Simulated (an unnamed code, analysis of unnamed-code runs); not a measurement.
# Rb2HgF4(001): segregation of V_Rb, part 2 of 3

How does the energy of V_Rb change with depth under the (001) face of Rb2HgF4? Model: a cell of 56 host atoms with 1 Rb taken out, a symmetric slab with vacuum.

unnamed code; plane-wave PAW DFT, PBEsol; a slab with vacuum, neutral defects.

So far. Step 2 (The clean slab): On a dense mesh the slab's energy differs by under 1 meV an atom, so the sampling is kept; the layers are compared at one sampling, where most of this error should cancel, which was not tested. Step 3 (Does the supercell reconstruct?): Atoms end at most 0.73 Å from the small cell's positions: the larger cell lets the slab distort, and the defects are built on the new structure.

### 4. The defect, layer by layer

Level of this step: plane-wave PAW DFT, PBEsol, periodic cell with vacuum; relaxation of a neutral defect in a slab (unnamed code).

Each layer's defect is relaxed from random displacements. Layer 1 is shown in full.

The input, layer1_M1.relax/input.yaml:

```yaml
crystal:
  lattice:
    - [9.166398, 0.0, 0.0]
    - [0.0, 9.166398, 0.0]
    - [0.0, 0.0, 24.0]
  atoms:
    - { symbol: Rb, position: [0.46966163, 0.49203861, 0.27888222] }
    - { symbol: Rb, position: [0.23469253, 0.21788457, 0.72255236] }
    - { symbol: Rb, position: [0.26563729, 0.27593672, 0.55936816] }
    - { symbol: Rb, position: [0.52541971, 0.51127259, 0.44105706] }
    - { symbol: Hg, position: [0.49779235, 0.50102194, 0.64152414] }
    - { symbol: Hg, position: [0.25134597, 0.25022471, 0.35870221] }
    - { symbol: F, position: [0.5466008, 0.48365082, 0.73092591] }
    - { symbol: F, position: [0.23518242, 0.30120636, 0.26958416] }
    - { symbol: F, position: [0.2493255, 0.46352973, 0.65752367] }
    - { symbol: F, position: [0.53265702, 0.2507114, 0.62629554] }
    - { symbol: F, position: [0.27398805, 0.20561379, 0.44907289] }
    - { symbol: F, position: [0.45310761, 0.52261263, 0.55114256] }
    - { symbol: F, position: [0.50194818, 0.21540606, 0.34372679] }
    - { symbol: F, position: [0.28236966, 0.50086754, 0.37443062] }
    - { symbol: Rb, position: [0.48328397, 0.97047928, 0.27821779] }
    - { symbol: Rb, position: [0.21905388, 0.73198741, 0.72248141] }
    - { symbol: Rb, position: [0.27514496, 0.76801146, 0.55918291] }
    - { symbol: Rb, position: [0.51699996, 1.02461498, 0.44092883] }
    - { symbol: Hg, position: [0.49968563, 1.0003716, 0.64192704] }
    - { symbol: Hg, position: [0.24645379, 0.75112324, 0.35912764] }
    - { symbol: F, position: [0.48144337, 1.05114524, 0.73103163] }
    - { symbol: F, position: [0.2938265, 0.73303931, 0.26963795] }
    - { symbol: F, position: [0.24926688, 1.03412501, 0.6262877] }
    - { symbol: F, position: [0.4640764, 0.75143275, 0.65703115] }
    - { symbol: F, position: [0.20127752, 0.77307798, 0.44931002] }
    - { symbol: F, position: [0.52160031, 0.95689746, 0.55139652] }
    - { symbol: F, position: [0.49717486, 0.78221912, 0.37369998] }
    - { symbol: F, position: [0.21319418, 1.00165618, 0.34302333] }
    - { symbol: Rb, position: [0.98816943, 0.46763076, 0.27817902] }
    - { symbol: Rb, position: [0.71820991, 0.23982892, 0.72212067] }
    - { symbol: Rb, position: [0.7754097, 0.26227023, 0.55972218] }
    - { symbol: Rb, position: [1.01334129, 0.5265369, 0.4412744] }
    - { symbol: Hg, position: [0.99900253, 0.49743396, 0.64150247] }
    - { symbol: Hg, position: [0.75127395, 0.24828709, 0.35852335] }
    - { symbol: F, position: [0.97855761, 0.54605643, 0.73081328] }
    - { symbol: F, position: [0.80310724, 0.22776978, 0.26958917] }
    - { symbol: F, position: [0.74840491, 0.53230399, 0.62652449] }
    - { symbol: F, position: [0.96473885, 0.2485089, 0.65759934] }
    - { symbol: F, position: [0.70788872, 0.26863028, 0.44917859] }
    - { symbol: F, position: [1.01946326, 0.45223593, 0.55119339] }
    - { symbol: F, position: [1.00100507, 0.28476693, 0.37448083] }
    - { symbol: F, position: [0.71615487, 0.49853478, 0.34341486] }
    - { symbol: Rb, position: [0.96817695, 0.98016453, 0.2776585] }
    - { symbol: Rb, position: [0.76427401, 0.7750701, 0.55955439] }
    - { symbol: Rb, position: [1.02571689, 1.01938989, 0.44120767] }
    - { symbol: Hg, position: [0.99943227, 0.99818036, 0.64193447] }
    - { symbol: Hg, position: [0.74786688, 0.7478378, 0.35899079] }
    - { symbol: F, position: [1.04985793, 0.97703969, 0.73097675] }
    - { symbol: F, position: [0.72540748, 0.79634787, 0.26970226] }
    - { symbol: F, position: [0.75008286, 0.96572423, 0.65708849] }
    - { symbol: F, position: [1.03332802, 0.74754417, 0.62642908] }
    - { symbol: F, position: [0.76720105, 0.70343811, 0.44946374] }
    - { symbol: F, position: [0.95557319, 1.0188517, 0.55145186] }
    - { symbol: F, position: [0.99794324, 0.71368054, 0.34289083] }
    - { symbol: F, position: [0.78439515, 0.99755397, 0.37401247] }
basis:
  ecutwfc: 420
  xc_grid: 2
hamiltonian:
  xc: pbesol
kpoints:
  mp_grid: { grid: [2, 2, 1] }
magnetization:
  spin_polarized: true
  initial_magnetization: 1
  spin_locking: { lock_magnetization: hard }
scf:
  occupations: { method: fermi_dirac, width: 0.01 }
  max_iter: 80
output:
  forces: true
relax:
  f_tol: 0.03
  max_steps: 90
  random_displacement: { amplitude: 0.05, seed: 2050 }
```

On the command line:

```
> dft run input.yaml --threads 8 --pin off --max-ram 18841MiB --backend cpu --events-out ev --progress --plain --runs-dir out
```

Numbers of over 12 decimals in the logs are rounded to 6 here.

The program printed:

```text
[...]
Crystal: 55 atoms, lattice volume = 2016.548 Å³
Basis set: ecut = 420 eV, 39525 PW (Γ), exchange–correlation on 128×128×324 points (8 copies of the dense FFT grid, shifted against one another)
Bands: 315, of which v1, the nominal top of the filled ones, is band 260 counted from 1 (259 counted from 0)
Symmetry: 1 space group operations
k-points: 4
[...]
Starting moments: Σ|m| = 1 μB on 55 of 55 sites
[...]
SCF iter   1: F=—  HF=-183270.824454 eV  |F-HF|=—  |Δ(HF+E_count)|=         —  Δρ=3.43e-2 (↑3.31e-2 ↓3.43e-2)  dr2=1.05e2  dr2_m=1.04e-1  M=1.000 μB ∫|m|=1.061 μB  β_m=0.30  ethr=3.10e-3  ⟨swp⟩=6.5  Hψ=9728  notcnv=0  defer=208
[...]
spin=Collinear: LDOS preconditioning applied to the charge; magnetization (m = ρ↑ − ρ↓) channel mixes plain (no charge-response kernel on spin).
SCF iter   2: F=—  HF=-183248.204638 eV  |F-HF|=—  |Δ(HF+E_count)|=    2.26e1  Δρ=1.76e-2 (↑1.63e-2 ↓1.76e-2)  dr2=3.25e1  dr2_m=1.08e-1  M=1.000 μB ∫|m|=1.082 μB  β_m=0.37  ethr=3.10e-3  ⟨swp⟩=3.0  Hψ=4647  notcnv=0  defer=380
[...]
SCF iter  24: F=-183238.574584 eV  HF=-183238.574584 eV  |F-HF|=4.75e-8  |Δ(HF+E_count)|=   4.27e-8  Δρ=1.69e-6 (↑7.27e-7 ↓1.69e-6)  dr2=8.84e-8  dr2_m=1.54e-8  M=1.000 μB ∫|m|=1.142 μB  ethr=3.00e-10  ⟨swp⟩=2.0  Hψ=4067  notcnv=0
SCF 1 converged in 24 iterations: F = -183238.574584 eV  dr2 = 8.84e-8
[...]
relax step   1: F+E_penalty+E_count = -183238.57458423 eV  Δ(F+E_penalty+E_count) = +0.000e0 eV  max|allowed force component| = 9.897e-1 eV/Å  Δτ_max = 0.0000 Å  (24 SCF iters, dr2 threshold 2.25e-5 eV, accepted)
[...]
relax step   2: F+E_penalty+E_count = -183239.21390668 eV  Δ(F+E_penalty+E_count) = -6.393e-1 eV  max|allowed force component| = 2.650e-1 eV/Å  Δτ_max = 0.1986 Å  (30 SCF iters, dr2 threshold 6.12e-5 eV, accepted)
[...]
relax step   4: F+E_penalty+E_count = -183239.47898596 eV  Δ(F+E_penalty+E_count) = -9.206e-2 eV  max|allowed force component| = 6.660e-2 eV/Å  Δτ_max = 0.2000 Å  (21 SCF iters, dr2 threshold 2.31e-6 eV, accepted)
[...]
relax step   6: F+E_penalty+E_count = -183239.53177112 eV  Δ(F+E_penalty+E_count) = -1.519e-2 eV  max|allowed force component| = 6.737e-2 eV/Å  Δτ_max = 0.1263 Å  (18 SCF iters, dr2 threshold 1.24e-6 eV, accepted)
[...]
relax step   8: F+E_penalty+E_count = -183239.55048910 eV  Δ(F+E_penalty+E_count) = -8.694e-3 eV  max|allowed force component| = 4.448e-2 eV/Å  Δτ_max = 0.0851 Å  (41 SCF iters, dr2 threshold 1.66e-6 eV, accepted)
[...]
relax step  10: F+E_penalty+E_count = -183239.55273630 eV  Δ(F+E_penalty+E_count) = -1.257e-7 eV  max|allowed force component| = 2.745e-2 eV/Å  Δτ_max = 0.0000 Å  (8 SCF iters, accepted)
SCF converged after 8 iterations
Stability checked in part: among states of this total moment the steps that led to this state did not find it unstable. No probe was made; neither looks for a lower state of another moment (fixed_total_moment; see scf.lower_state_search)
Magnetization: 1.0000 μB (260.0000 up, 259.0000 down)
Absolute magnetization: 1.1272 μB (∫|ρ↑−ρ↓|, with the PAW one-centre terms)
[...]
Per-site moments (μB) at R_I (Å): [(-2.505763152556137e-6, 1.130462), (-0.000179658, 1.144431), (-0.00021784, 1.118029), [... 52 left out ...]
Free energy (F): -183239.552736 eV
[...]
Internal energy: -183239.543251 eV  (E = F + TS)
E sigma→0 (E₀):  -183239.547994 eV
Entropy (-TS):   -0.009485 eV (-0.172 meV/atom)
Fermi energy:    -0.353090 (↑ 0.751924, ↓ -0.353090) eV
[...]
--- Forces (eV/Å), atoms counted from 1 ---
  atom   1  Rb    -0.00212989    -0.00289066    -0.00490092
  atom   2  Rb     0.01166000     0.00701935     0.00665115
  [... 2 atoms left out ...]
  atom   5  Hg     0.00644592     0.00215859    -0.00277793
  [... 1 atom left out ...]
  atom   7  F     -0.00558528    -0.00947890     0.00961329
  [... 13 atoms left out ...]
  atom  21  F      0.00105930    -0.00985677    -0.01235525
  [... 2 atoms left out ...]
  atom  24  F      0.00354707    -0.00169097    -0.00237346
  [... 8 atoms left out ...]
  atom  33  Hg     0.00357719     0.01306111     0.01724131
  [... 1 atom left out ...]
  atom  35  F     -0.00377775    -0.00654625    -0.00577459
  [... 1 atom left out ...]
  atom  37  F      0.00416303    -0.00057645     0.00447975
  [... 10 atoms left out ...]
  atom  48  F     -0.00161310    -0.00280262     0.00435914
  [... 1 atom left out ...]
  atom  50  F     -0.00094122    -0.00643048    -0.00477695
  atom  51  F      0.00809057     0.01065238    -0.00981177
  [... 4 atoms left out ...]
  max |Σ_I F_I| component: 4.31e-5 eV/Å
--- Relaxed structure (10 steps of the walk, 10 accepted, 0 SCFs on fresh bases) ---
  F+E_penalty+E_count = -183239.55273630 eV   max|allowed force component| = 2.745e-2 eV/Å
  atoms:
    - { symbol: Rb, position: [0.470107, 0.481306, 0.280491] }
    - { symbol: Rb, position: [0.245252, 0.253501, 0.719755] }
    [... 2 atoms left out ...]
    - { symbol: Hg, position: [0.502275, 0.508239, 0.640775] }
    [... 1 atom left out ...]
    - { symbol: F, position: [0.483886, 0.448760, 0.725442] }
    [... 13 atoms left out ...]
    - { symbol: F, position: [0.485514, 1.069910, 0.724828] }
    [... 2 atoms left out ...]
    - { symbol: F, position: [0.466480, 0.757402, 0.653455] }
    [... 8 atoms left out ...]
    - { symbol: Hg, position: [1.001201, 0.502817, 0.643140] }
    [... 1 atom left out ...]
    - { symbol: F, position: [1.052499, 0.497366, 0.730890] }
    [... 1 atom left out ...]
    - { symbol: F, position: [0.753259, 0.488551, 0.641272] }
    [... 10 atoms left out ...]
    - { symbol: F, position: [1.062857, 0.997557, 0.728164] }
    [... 1 atom left out ...]
    - { symbol: F, position: [0.753829, 1.024279, 0.645465] }
    - { symbol: F, position: [1.023486, 0.749913, 0.631915] }
    [... 4 atoms left out ...]
```

Elapsed: 9.1 min, on 8 threads of Intel Xeon 6975P-C (Granite Rapids), shared host; peak memory 16 GiB; 68 min of CPU time.

The steps of the relaxation:

```
step  energy less that of the first step (eV)  largest force component (eV/Å)
   1                                   0.0000                          0.9897
   2                                  -0.6393                          0.2650
   3                                  -0.8123                          0.1795
   4                                  -0.9044                          0.0666
   5                                  -0.9420                          0.0949
   6                                  -0.9572                          0.0674
   7                                  -0.9672                          0.0575
   8                                  -0.9759                          0.0445
   9                                  -0.9782                          0.0274
  10                                  -0.9782                          0.0274
```

The atoms that moved most (Å, from the sites as typed, ahead of the random displacement, the mean shift of all atoms taken out):

```
atom      dx      dy      dz  length
 F35   0.676  -0.450   0.001   0.811
  F9   0.016   0.343  -0.618   0.707
  F7  -0.577  -0.323  -0.132   0.675
 F12   0.576   0.334   0.063   0.669
 F50   0.032   0.533  -0.279   0.603
 F37   0.042  -0.404   0.354   0.539
 F38   0.295   0.026  -0.267   0.398
 Rb3  -0.340  -0.150   0.020   0.372
```

The atoms nearest to the centre after the run:

```
atom  distance (Å)
 F37         2.878
 F24         2.992
 F50         3.346
  F7         3.397
 F51         3.419
 Hg5         3.489
 F35         3.550
Hg33         3.667
Rb44         3.714
```

All relaxations:

```
layer  depth (Å)  moment (μB)    outcome  structures computed  largest displacement from the input (Å)     time
    1       0.21            1  converged                   10                                     0.81  9.1 min
    2       4.12            1  converged                    6                                     0.56  8.6 min
```

The relaxation ends 18 meV an atom lower than the displaced start, with a largest force component of 0.027 eV/Å.

(Part 2 of 3 ends here.)

[Logs are printed without paths, hosts, clocks, repeated set-up lines and the standing remarks that a program may print on its own settings, such as how far it seeks lower states.]

[Hosts, paths, dates, database ids (printed as entryN), source tags and the programs' standing remarks are cut or masked in the printed files.]

[Maps of the electrostatic potential energy from the unnamed code leave out the sawtooth potential of an applied field or a dipole correction, so their vacuum need not be flat.]
